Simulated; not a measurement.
# ZnSnN2: valence-band photoemission, part 2 of 3

What would valence photoemission of ZnSnN2 look like, and what sets its shape? Spin–orbit coupling is left out of the bands throughout.

DFT, PBE, plane-wave PAW, default files, scalar-relativistic (the session's first sound run).

So far: Starting point; Self-consistent run, DOS and bands.

## (2) Self-consistent run, DOS and bands (continued)

Valence density in the ac plane at fractional y = 0.124, with atoms of Sn and Zn and N within 0.2 Å of it. It is the smooth field of the valence electrons, not physical close to the nuclei.

Values in e/Å³, 14 rows by 16 columns, each cell a mean:
```
 5 10  7  2  1  1  2  2  1  0  0  0  0  0  0  1
 1  2  2  1  1  2  3  3  2  0  0  0  0  0  0  0
 0  0  0  0  0  1  3  3  1  0  0  0  0  0  0  0
 0  0  0  0  0  1  1  1  0  0  0  0  0  0  0  0
 0  0  0  0  0  0  1  1  0  0  0  0  0  0  0  0
 0  0  0  0  0  1  4  4  1  0  0  0  0  0  0  0
 1  1  1  0  1  4 25 23  3  0  0  0  0  0  0  0
 2  3  2  1  1  3 14 13  2  0  0  0  0  0  0  1
 3  4  3  1  0  1  1  1  0  0  0  0  0  0  0  1
 2  3  2  1  0  0  0  0  0  0  0  0  0  0  0  1
 1  1  1  0  0  0  0  0  0  0  0  0  0  0  0  0
 1  1  1  0  0  0  0  0  0  0  0  0  0  0  0  0
 3  5  4  1  0  0  0  0  0  0  0  0  0  0  0  1
 7 14 10  3  1  1  1  1  0  0  0  0  0  0  0  1
```
Columns run along a (5.9 Å), rows up along c (5.5 Å). Atoms in or near the plane, at fractional coordinates: Sn at (0.09, 0.00), Zn at (0.42, 0.50), N at (0.42, 0.87), N at (0.08, 0.38).

The spectra weight each projected shell by its atomic cross section (Dirac–Hartree–Slater) and angular factor, for unpolarised light with the analyser at 54.7° from the beam. Broadening, on top of any smearing of the DOS itself: a Gaussian of 0.35 eV and a Lorentzian of 0.05 eV plus 0 times the binding energy (full widths), Fermi edge at 20 K. Curves are cut 10 eV under the photon energy, above any shell that the free atom's threshold puts out of reach, or at the lower edge of the window: 11.2 eV at 21.2 eV, 22.5 eV at 150 eV, 22.5 eV at 900 eV, 22.5 eV at 1486.7 eV and 22.5 eV at 5414.7 eV. A star in tables and legends marks shells that hold the states left over by the projection (0.7 % of the filled ones), a stand-in for orbitals that the files don't project on. Dipole terms alone, which is rough above 3 keV; no background, satellites or final-state effects.

How the area divides among the shells (%):

```tsv
shell	21.2 eV	150 eV	900 eV	1486.7 eV	5414.7 eV
Sn 5s	0.0	0.3	0.8	1.3	6.0
Sn 5p	2.2	0.2	0.8	1.2	4.1
Sn 4d	0.0	5.6	63.5	71.4	74.5
Zn 4s	0.0	0.2	0.3	0.5	1.9
Zn 3d	12.0	79.9	30.2	21.4	8.6
N 2s	0.0	6.1	3.6	3.7	4.8
N 2p	85.6	7.7	0.8	0.5	0.2
```

Cross sections used, in Mb an electron:

```tsv
shell	21.2 eV	150 eV	900 eV	1486.7 eV	5414.7 eV
Sn 5s	0.0091	0.020	0.0015	6.1e-4	5.4e-5
Sn 5p	0.64	0.0077	9.0e-4	3.7e-4	2.2e-5
Sn 4d	-	0.036	0.013	0.0037	7.0e-5
Zn 4s	0.018	0.016	1.0e-3	4.0e-4	2.8e-5
Zn 3d	0.39	0.51	0.006	0.0011	8.0e-6
N 2s	-	0.12	0.0022	5.8e-4	1.4e-5
N 2p	3.1	0.053	1.7e-4	2.8e-5	1.8e-7
```

At this lattice the functional leaves a pressure of 4.3 GPa, which widens the bands against the functional's own equilibrium.

## (3) With RPBE

This step: DFT, RPBE, plane-wave PAW, default files, scalar-relativistic.

The run is repeated with RPBE on the same cell, to see how much the levels hang on the functional.

Input file input.yaml:

```yaml
crystal:
  lattice:
    - [5.8542731, 0.0, 0.0]
    - [0.0, 6.7374542, 0.0]
    - [0.0, 0.0, 5.48058331]
  atoms:
    - { symbol: Sn, position: [0.08840042, 0.12493736, 0.9992746] }
    - { symbol: Sn, position: [0.91159958, 0.87506264, 0.4992746] }
    - { symbol: Sn, position: [0.41159958, 0.62493736, 0.4992746] }
    - { symbol: Sn, position: [0.58840042, 0.37506264, 0.9992746] }
    - { symbol: Zn, position: [0.08306262, 0.62505475, 0.99881237] }
    - { symbol: Zn, position: [0.91693738, 0.37494525, 0.49881237] }
    - { symbol: Zn, position: [0.41693738, 0.12505475, 0.49881237] }
    - { symbol: Zn, position: [0.58306262, 0.87494525, 0.99881237] }
    - { symbol: "N", position: [0.07971582, 0.62421417, 0.37355931] }
    - { symbol: "N", position: [0.92028418, 0.37578583, 0.87355931] }
    - { symbol: "N", position: [0.42028418, 0.12421417, 0.87355931] }
    - { symbol: "N", position: [0.57971582, 0.87578583, 0.37355931] }
    - { symbol: "N", position: [0.08239595, 0.12563306, 0.37835473] }
    - { symbol: "N", position: [0.91760405, 0.87436694, 0.87835473] }
    - { symbol: "N", position: [0.41760405, 0.62563306, 0.87835473] }
    - { symbol: "N", position: [0.58239595, 0.37436694, 0.37835473] }
kpoints:
  mp_grid: { grid: [4, 4, 4] }
  band_path:
    path:
      - [0.0, 0.0, 0.0]
      - [0.5, 0.0, 0.0]
      - [0.5, 0.5, 0.0]
      - [0.0, 0.5, 0.0]
      - [0.0, 0.0, 0.0]
      - [0.0, 0.0, 0.5]
      - [0.5, 0.0, 0.5]
      - [0.5, 0.5, 0.5]
      - [0.0, 0.5, 0.5]
      - [0.0, 0.0, 0.5]
    npoints: 6
scf:
  occupations: { method: fermi_dirac, width: 0.02 }
  n_extra_bands: 36
hamiltonian:
  xc: rpbe
  pseudopotentials: { kind: paw }
output:
  forces: true
  stress: true
  dos:
    projected: true
    de: 0.05
    e_range: [-28, 12]
    nscf_kmesh: { grid: [8, 6, 8] }
  fatbands: true
```

Run with:

```sh
$ dft run input.yaml --threads 4 --pin off --max-ram 8192MiB --backend cpu --events-out ev --progress --plain --runs-dir out
```

Numbers of over 12 decimals in the logs are rounded to 6 here.

The log of the run:

```text
[...]
Crystal: 16 atoms, lattice volume = 216.170 Å³
Basis set: ecut = 420 eV, 4231 PW (Γ), exchange–correlation on 80×96×80 points (8 copies of the dense FFT grid, shifted against one another)
Bands: 108, of which v1, the nominal top of the filled ones, is band 72 counted from 1 (71 counted from 0)
Symmetry: 4 space group operations
[...]
k-points: 27 of 64 (time reversal used)
[...]
SCF iter   1: F=—  HF=-40511.589398 eV  |F-HF|=—  |Δ(HF+E_count)|=         —  Δρ=4.27e-3  dr2=2.13e-2  ethr=1.77e-3  ⟨swp⟩=6.0  Hψ=13277  notcnv=0  defer=396
[...]
SCF iter   7: F=-40511.580390 eV  HF=-40511.580390 eV  |F-HF|=7.40e-8  |Δ(HF+E_count)|=   9.79e-7  Δρ=4.46e-6  dr2=4.28e-8  ethr=6.94e-11  ⟨swp⟩=12.0  Hψ=19217  notcnv=0
SCF 1 converged in 7 iterations: F = -40511.580390 eV  dr2 = 4.28e-8
[...]
NSCF: frozen V_eff on 55 k-points
[...]
SCF converged after 7 iterations
Free energy (F): -40511.580390 eV
[...]
Internal energy: -40511.580373 eV  (E = F + TS)
E sigma→0 (E₀):  -40511.580381 eV
Entropy (-TS):   -0.000017 eV (-0.001 meV/atom)
Fermi energy:    10.051412 eV
[...]
--- Forces (eV/Å), atoms counted from 1 ---
  atom   1  Sn    -0.01595410     0.00061380     0.00767824
  atom   2  Sn     0.01595410    -0.00061380     0.00767824
  atom   3  Sn     0.01595410     0.00061380     0.00767824
  atom   4  Sn    -0.01595410    -0.00061380     0.00767824
  atom   5  Zn     0.00737296     0.00061848    -0.00261240
  atom   6  Zn    -0.00737296    -0.00061848    -0.00261240
  atom   7  Zn    -0.00737296     0.00061848    -0.00261240
  atom   8  Zn     0.00737296    -0.00061848    -0.00261240
  atom   9  N     -0.04805742    -0.07360666    -0.06201441
  atom  10  N      0.04805742     0.07360666    -0.06201441
  atom  11  N      0.04805742    -0.07360666    -0.06201441
  atom  12  N     -0.04805742     0.07360666    -0.06201441
  atom  13  N      0.04229598     0.07733035     0.05695678
  atom  14  N     -0.04229598    -0.07733035     0.05695678
  atom  15  N     -0.04229598     0.07733035     0.05695678
  atom  16  N      0.04229598    -0.07733035     0.05695678
  max |Σ_I F_I| component: 3.28e-5 eV/Å
--- Stress (GPa, compression-positive) ---
        7.760366      -0.000000       0.000000
       -0.000000       7.818404      -0.000000
        0.000000      -0.000000       7.805553
  P = ⅓ Tr σ = 7.7948 GPa (77.948 kbar)
--- Band table (eV; the first three rows and the last of 27) ---
  k-point 0: bands = [... 68 lower, 9.1455, 9.8459, 9.8823, 9.9217, 10.1779, 12.7915, 13.6655, 14.2994, ... 32 higher]
  k-point 1: bands = [... 68 lower, 9.1926, 9.2299, 9.7511, 9.7840, 11.5231, 12.7860, 13.1189, 14.2174, ... 32 higher]
  k-point 2: bands = [... 68 lower, 9.4461, 9.4461, 9.4793, 9.4793, 12.5310, 12.5310, 13.3850, 13.3850, ... 32 higher]
  k-point 26: bands = [... 68 lower, 8.5876, 8.5876, 8.7802, 8.7802, 13.6558, 13.6558, 13.6838, 13.6838, ... 32 higher]
```

Elapsed: 1.8 min, on 4 threads of AMD EPYC 7B13 (Zen 3), shared host; peak memory 1.7 GiB; 7.3 min of CPU time.

Numbers from this step:

* free energy: -40511.5804 eV
* Fermi energy: 10.05 eV
* pressure: 7.795 GPa
* gap on the k-mesh: 0.2562 eV
* gap on the path: 0.2562 eV
* least direct gap on the path: 0.2562 eV

Electronic bands along the path, in eV, zero at the valence-band maximum; v1 is the highest filled band, c1 the lowest empty one:

```tsv
point	v4	v3	v2	v1	c1	c2	c3	c4
Γ	-0.78	-0.08	-0.04	0.00	0.26	2.87	3.74	4.38
halfway	-1.05	-0.70	-0.20	-0.12	1.47	3.39	3.44	4.50
X	-0.62	-0.62	-0.38	-0.38	2.60	2.60	3.88	3.88
halfway	-0.68	-0.68	-0.64	-0.64	2.88	2.88	3.87	3.87
S	-0.82	-0.82	-0.82	-0.82	3.17	3.17	3.80	3.80
halfway	-0.64	-0.64	-0.43	-0.43	2.58	2.58	4.39	4.39
Y	-0.57	-0.57	-0.41	-0.41	2.37	2.37	4.68	4.68
halfway	-0.98	-0.79	-0.17	-0.14	1.29	3.12	3.88	4.66
Γ	-0.78	-0.08	-0.04	0.00	0.26	2.87	3.74	4.38
halfway	-0.73	-0.69	-0.17	-0.14	1.60	2.86	3.20	4.30
Z	-0.48	-0.48	-0.44	-0.44	2.61	2.61	3.46	3.46
halfway	-1.02	-1.02	-0.62	-0.62	3.08	3.08	3.49	3.49
U	-0.97	-0.97	-0.97	-0.97	3.24	3.24	3.24	3.24
halfway	-1.23	-1.23	-1.09	-1.09	3.47	3.47	3.48	3.48
R	-1.33	-1.33	-1.14	-1.14	3.73	3.73	3.76	3.76
halfway	-1.13	-1.13	-0.89	-0.89	3.37	3.37	4.07	4.07
T	-1.03	-1.03	-0.89	-0.89	3.37	3.37	4.16	4.16
halfway	-0.85	-0.85	-0.62	-0.62	2.99	2.99	3.86	3.86
Z	-0.48	-0.48	-0.44	-0.44	2.61	2.61	3.46	3.46
```

Of the projections kept (Sn s, Sn p, Zn s, Zn d, N s, N p, not projected), the largest for each band there; the rest of the weight can lie on other orbitals:

```tsv
point	v4	v3	v2	v1	c1	c2	c3	c4
Γ	N p 0.83	N p 0.86	N p 0.87	N p 0.87	N s 0.38	Sn s 0.33	Sn s 0.37	Sn p 0.39
X	N p 0.84	N p 0.84	N p 0.86	N p 0.86	N p 0.37	N p 0.37	Sn s 0.31	Sn s 0.31
S	N p 0.79	N p 0.79	N p 0.82	N p 0.82	N p 0.38	N p 0.38	N p 0.35	N p 0.35
Y	N p 0.81	N p 0.81	N p 0.85	N p 0.85	N p 0.39	N p 0.39	N p 0.35	N p 0.35
Γ	N p 0.83	N p 0.86	N p 0.87	N p 0.87	N s 0.38	Sn s 0.33	Sn s 0.37	Sn p 0.39
Z	N p 0.84	N p 0.84	N p 0.85	N p 0.85	N p 0.30	N p 0.30	Sn p 0.40	Sn p 0.40
```

Maxima picked by a test of local sharpness, so broad peaks and shoulders can be missing; peaks within 0.45 eV of a curve's cut are left out. Valence peaks, by row:

```tsv
photon energy (eV)	binding energy (eV)	height (% of the maximum within 13 eV)	main shell	its share (%)
21.2	6.866	30.38	N 2p	88.65
21.2	5.516	77.22	N 2p	59.62
21.2	4.166	43.5	N 2p	84.08
21.2	2.616	64.54	N 2p	93.87
21.2	1.466	98.28	N 2p	96.85
21.2	0.8157	100	N 2p	97.39
150	20.87	6.127	Sn 4d	94.72
150	13.37	5.947	N 2s	83.31
150	5.266	100	Zn 3d	98.15
150	1.466	9.881	Zn 3d	55.89
150	0.8157	9.953	Zn 3d	57.04
1254	20.87	235.9	Sn 4d	99.77
1254	13.37	16.41	N 2s	58.93
1254	5.216	100	Zn 3d	97.16
1254	2.166	8.636	Zn 3d	60.26
1254	1.516	8.831	Zn 3d	61.81
1254	0.8157	8.172	Zn 3d	68.72
1487	20.87	272.7	Sn 4d	99.78
1487	13.37	18.94	N 2s	57.98
1487	5.216	100	Zn 3d	96.56
1487	2.166	9.187	Zn 3d	56.29
1487	1.516	9.261	Zn 3d	58.58
1487	0.8157	8.415	Zn 3d	66.33
8048	20.87	641.7	Sn 4d	99.57
8048	13.42	82.11	N 2s	47.43
8048	6.966	84.58	Sn 5s	81.18
8048	5.216	100	Zn 3d	68.03
8048	2.166	29.36	Sn 5p	42.41
8048	0.8657	15.76	Sn 5p	28.99
```

Spectra as before, but with a recipe of its own (widths, and in some runs the light), which changes peak heights and what is resolved: Gaussian 0.15 eV, Lorentzian 0.1 eV plus 0.05 times the binding energy, linear light, analyser at 54.7°, Fermi edge at 77 K; some photon energies differ too.

Side by side:

```tsv
quantity	this run	base run	difference
gap on the path (eV)	0.2562	0.2093	0.0469
least direct gap on the path (eV)	0.2562	0.2093	0.0469
gap on the k-mesh (eV)	0.25616	0.20928	0.0469
```

One result that differs is the gap on the path, 0.256 eV against 0.209 eV.

## (4) With r²SCAN

This step: DFT, r2SCAN, plane-wave PAW, default files, scalar-relativistic.

The run is repeated with r²SCAN on the same cell, to see how much the levels hang on the functional.

input.yaml: that of step 3 with these lines changed.

```diff
@@ -41,3 +41,3 @@
 hamiltonian:
-  xc: rpbe
+  xc: r2scan
   pseudopotentials: { kind: paw }
```

The log of the run:

```text
[...]
Crystal: 16 atoms, lattice volume = 216.170 Å³
Basis set: ecut = 500 eV, 5499 PW (Γ), exchange–correlation on 180×200×160 points (64 copies of the dense FFT grid, shifted against one another)
Bands: 108, of which v1, the nominal top of the filled ones, is band 72 counted from 1 (71 counted from 0)
Symmetry: 4 space group operations
[...]
k-points: 27 of 64 (time reversal used)
[...]
SCF iter   1: F=—  HF=-40537.025406 eV  |F-HF|=—  |Δ(HF+E_count)|=         —  Δρ=1.50e-2  dr2=2.51e-1  dr2_τ=6.06e-1  ethr=1.77e-3  ⟨swp⟩=6.0  Hψ=13723  notcnv=0  defer=366
[...]
SCF iter  10: F=-40537.155849 eV  HF=-40537.155849 eV  |F-HF|=7.79e-10  |Δ(HF+E_count)|=   3.51e-8  Δρ=1.21e-6  dr2=3.03e-9  dr2_τ=6.36e-11  ethr=6.94e-11  ⟨swp⟩=11.8  Hψ=16812  notcnv=0
SCF 1 converged in 10 iterations: F = -40537.155849 eV  dr2 = 3.03e-9
[...]
SCF converged after 10 iterations
Free energy (F): -40537.155849 eV
[...]
Internal energy: -40537.155849 eV  (E = F + TS)
E sigma→0 (E₀):  -40537.155849 eV
Entropy (-TS):   -0.000000 eV (-0.000 meV/atom)
Fermi energy:    9.801641 eV
[...]
--- Forces (eV/Å), atoms counted from 1 ---
  atom   1  Sn    -0.00932845    -0.00110277     0.00016285
  atom   2  Sn     0.00932845     0.00110277     0.00016285
  atom   3  Sn     0.00932845    -0.00110277     0.00016285
  atom   4  Sn    -0.00932845     0.00110277     0.00016285
  atom   5  Zn    -0.00846081     0.00056599    -0.00062937
  atom   6  Zn     0.00846081    -0.00056599    -0.00062937
  atom   7  Zn     0.00846081     0.00056599    -0.00062937
  atom   8  Zn    -0.00846081    -0.00056599    -0.00062937
  atom   9  N      0.01118408     0.01839235     0.01792933
  atom  10  N     -0.01118408    -0.01839235     0.01792933
  atom  11  N     -0.01118408     0.01839235     0.01792933
  atom  12  N      0.01118408    -0.01839235     0.01792933
  atom  13  N     -0.01098777    -0.01423991    -0.01746979
  atom  14  N      0.01098777     0.01423991    -0.01746979
  atom  15  N      0.01098777    -0.01423991    -0.01746979
  atom  16  N     -0.01098777     0.01423991    -0.01746979
  max |Σ_I F_I| component: 2.79e-5 eV/Å
--- Stress (GPa, compression-positive) ---
       -0.554361       0.000000      -0.000000
        0.000000      -0.479289      -0.000000
       -0.000000      -0.000000      -0.568290
  P = ⅓ Tr σ = -0.5340 GPa (-5.340 kbar)
--- Band table (eV; the first three rows and the last of 27) ---
  k-point 0: bands = [... 68 lower, 8.7292, 9.4669, 9.5020, 9.5432, 10.0572, 12.7932, 13.6843, 14.2783, ... 32 higher]
  k-point 1: bands = [... 68 lower, 8.7818, 8.8209, 9.3656, 9.4005, 11.3917, 12.7785, 13.0926, 14.2001, ... 32 higher]
  k-point 2: bands = [... 68 lower, 9.0484, 9.0484, 9.0833, 9.0833, 12.4805, 12.4805, 13.3579, 13.3579, ... 32 higher]
  k-point 26: bands = [... 68 lower, 8.1571, 8.1571, 8.3594, 8.3594, 13.6448, 13.6448, 13.6700, 13.6700, ... 32 higher]
```

It took 2.8 min on 4 threads; peak memory 2.3 GiB.

Numbers from this step:

| Quantity | Value |
| --- | --- |
| free energy | -40537.1558 eV |
| Fermi energy | 9.802 eV |
| pressure | -0.5340 GPa |
| gap on the k-mesh | 0.5140 eV |
| share of occupied states in no projected shell | 0.0068 of the occupied states in the window |
| gap on the path | 0.514 eV |
| least direct gap on the path | 0.514 eV |

The electronic bands at the labelled points (eV, zero at the valence-band maximum; v1 is the highest filled band, c1 the lowest empty one):

```tsv
point	v4	v3	v2	v1	c1	c2	c3	c4
Γ	-0.81	-0.08	-0.04	0.00	0.51	3.25	4.14	4.74
halfway	-1.09	-0.73	-0.21	-0.12	1.71	3.76	3.83	4.90
X	-0.64	-0.64	-0.40	-0.40	2.91	2.91	4.28	4.28
halfway	-0.71	-0.71	-0.67	-0.67	3.21	3.21	4.25	4.25
S	-0.86	-0.86	-0.85	-0.85	3.52	3.52	4.17	4.17
halfway	-0.66	-0.66	-0.45	-0.45	2.90	2.90	4.81	4.81
Y	-0.59	-0.59	-0.43	-0.43	2.66	2.66	5.05	5.05
halfway	-1.01	-0.82	-0.18	-0.15	1.52	3.48	4.28	4.97
Γ	-0.81	-0.08	-0.04	0.00	0.51	3.25	4.14	4.74
halfway	-0.76	-0.72	-0.18	-0.14	1.85	3.23	3.55	4.66
Z	-0.49	-0.49	-0.46	-0.46	2.94	2.94	3.81	3.81
halfway	-1.06	-1.06	-0.65	-0.65	3.42	3.42	3.84	3.84
U	-1.01	-1.01	-1.01	-1.01	3.58	3.58	3.58	3.58
halfway	-1.28	-1.28	-1.14	-1.14	3.82	3.82	3.83	3.83
R	-1.39	-1.39	-1.18	-1.18	4.10	4.10	4.13	4.13
halfway	-1.17	-1.17	-0.93	-0.93	3.73	3.73	4.45	4.45
T	-1.07	-1.07	-0.93	-0.93	3.72	3.72	4.55	4.55
halfway	-0.88	-0.88	-0.65	-0.65	3.33	3.33	4.23	4.23
Z	-0.49	-0.49	-0.46	-0.46	2.94	2.94	3.81	3.81
```

Of the projections kept (Sn s, Sn p, Zn s, Zn d, N s, N p, not projected), the largest for each band there; the rest of the weight can lie on other orbitals:

```tsv
point	v4	v3	v2	v1	c1	c2	c3	c4
Γ	N p 0.83	N p 0.87	N p 0.87	N p 0.87	N s 0.37	Sn s 0.34	Sn s 0.38	Sn p 0.41
X	N p 0.83	N p 0.83	N p 0.85	N p 0.85	N p 0.35	N p 0.35	Sn s 0.32	Sn s 0.32
S	N p 0.79	N p 0.79	N p 0.82	N p 0.82	N p 0.36	N p 0.36	N p 0.33	N p 0.33
Y	N p 0.81	N p 0.81	N p 0.85	N p 0.85	N p 0.37	N p 0.37	not projected 0.38	not projected 0.38
Γ	N p 0.83	N p 0.87	N p 0.87	N p 0.87	N s 0.37	Sn s 0.34	Sn s 0.38	Sn p 0.41
Z	N p 0.84	N p 0.84	N p 0.85	N p 0.85	Sn s 0.28	Sn s 0.28	Sn p 0.40	Sn p 0.40
```

The DOS has structure finer than the step of the table below, so its rows give means over 2 eV, whole bins alone (the curve runs from -23.2 to 12.2 eV). Peaks (eV: height): total -21.7: 87.1, -21.4: 108, -5.7: 62.4, -5.2: 43.2; Zn 3d -5.7: 50.8, -5.2: 39.4; N 2p -5.7: 9.61, -2.2: 8.82, -1.5: 11.1, -0.8: 11.9; Sn 5p -14.0: 3.48, 6.7: 3.22, 7.0: 3.26, 8.9: 4.62; Sn 5s -7.3: 2.69, -7.1: 2.83, 3.4: 2.05, 6.6: 1.21.

* holds the states left over by the projection beside any projected weight of its own. The DOS by E, zero at the valence-band maximum; means over each step; 7 of 9 lines; values in states/eV/cell:

```tsv
E (eV)	total	Zn 3d	N 2p	Sn 5p	Sn 5s	Zn 4s	N 2s
-22	20.0	0.00191	0.130	0.0239	0.00597	0.00732	0.225
-20	0	0	0	0	0	0	0
-18	0	0	0	0	0	0	0
-16	2.02	0.0187	0.0408	0.178	0.403	0.120	1.23
-14	5.98	0.113	0.0302	0.966	0.189	0.176	4.26
-12	0	0	0	0	0	0	0
-10	0	0	0	0	0	0	0
-8	2.01	0.292	0.903	0.0989	0.603	0.0112	0.0942
-6	19.6	14.9	3.18	0.542	0.509	0.242	0.174
-4	8.92	3.12	3.88	0.809	0.232	0.506	0.265
-2	10.0	1.08	7.40	0.714	0.0715	0.147	0.276
0	3.43	0.371	2.83	0.0641	0.00729	0.00826	0.0313
2	0.574	0.00479	0.205	0.0412	0.132	0.0592	0.106
4	4.33	0.0153	1.04	1.21	0.870	0.195	0.602
6	6.08	0.0228	1.29	2.23	0.594	0.413	0.375
8	7.70	0.0128	1.50	2.37	0.265	1.44	0.125
10	7.39	0.00764	0.594	1.33	0.0410	0.467	0.0570
```

Simulated valence spectra by photon energy, shown to 13 eV, since a deeper line would dwarf them at some energies; the 100 % can be that line's tail at the edge; this run's widths, added to any smearing of the DOS itself: Gaussian 0.1 eV, Lorentzian 0.05 eV. The intensity by binding energy, zero at the valence-band maximum; values in % of the maximum within 13 eV:

```tsv
binding energy (eV)	21.2 eV	40.8 eV	60 eV	1486.7 eV	9251.7 eV
-1	0.309	0.143	0.0894	0.0473	0.115
0	3.94	1.66	0.880	0.279	0.474
1	69.0	28.8	15.0	4.73	10.2
2	55.6	23.4	12.4	4.75	17.0
3	47.5	20.2	11.1	5.43	26.8
4	29.8	14.7	9.62	6.86	27.2
5	34.4	40.1	41.7	43.7	62.9
6	57.5	44.1	39.6	37.6	59.4
7	31.5	15.9	10.2	9.06	86.8
8	0.498	0.305	0.245	0.226	1.20
9	0.161	0.117	0.112	0.103	0.349
10	0.0916	0.0754	0.0809	0.0754	0.241
11	0.0615	0.0609	0.0732	0.0699	0.238
12	-	0.0631	0.0821	0.0829	0.319
```

Spectra as before, but with a recipe of its own (widths, and in some runs the light), which changes peak heights and what is resolved: Gaussian 0.1 eV, Lorentzian 0.05 eV plus 0 times the binding energy, unpolarised light, analyser at 45°, Fermi edge at 77 K; some photon energies differ too.

The two runs compared:

```tsv
quantity	this run	base run	difference
gap on the path (eV)	0.514	0.2093	0.305
least direct gap on the path (eV)	0.514	0.2093	0.305
gap on the k-mesh (eV)	0.51396	0.20928	0.305
```

The two runs differ clearly in the gap on the k-mesh: 0.514 eV against 0.209 eV.

At this level the gap is 0.51 eV on the path.

(Continued in part 3 of 3.)

[Logs are printed without paths, hosts, clocks, repeated set-up lines and the standing remarks that a program may print on its own settings, such as how far it seeks lower states.]

[Hosts, paths, dates, database ids (printed as entryN), source tags and the programs' standing remarks are cut or masked in the printed files.]

[Maps of the electrostatic potential energy from the program leave out the sawtooth potential of an applied field or a dipole correction, so their vacuum need not be flat; work functions include it.]

[Peak lists hold at most the 14 tallest peaks of each spectrum; further lines can be left out.]
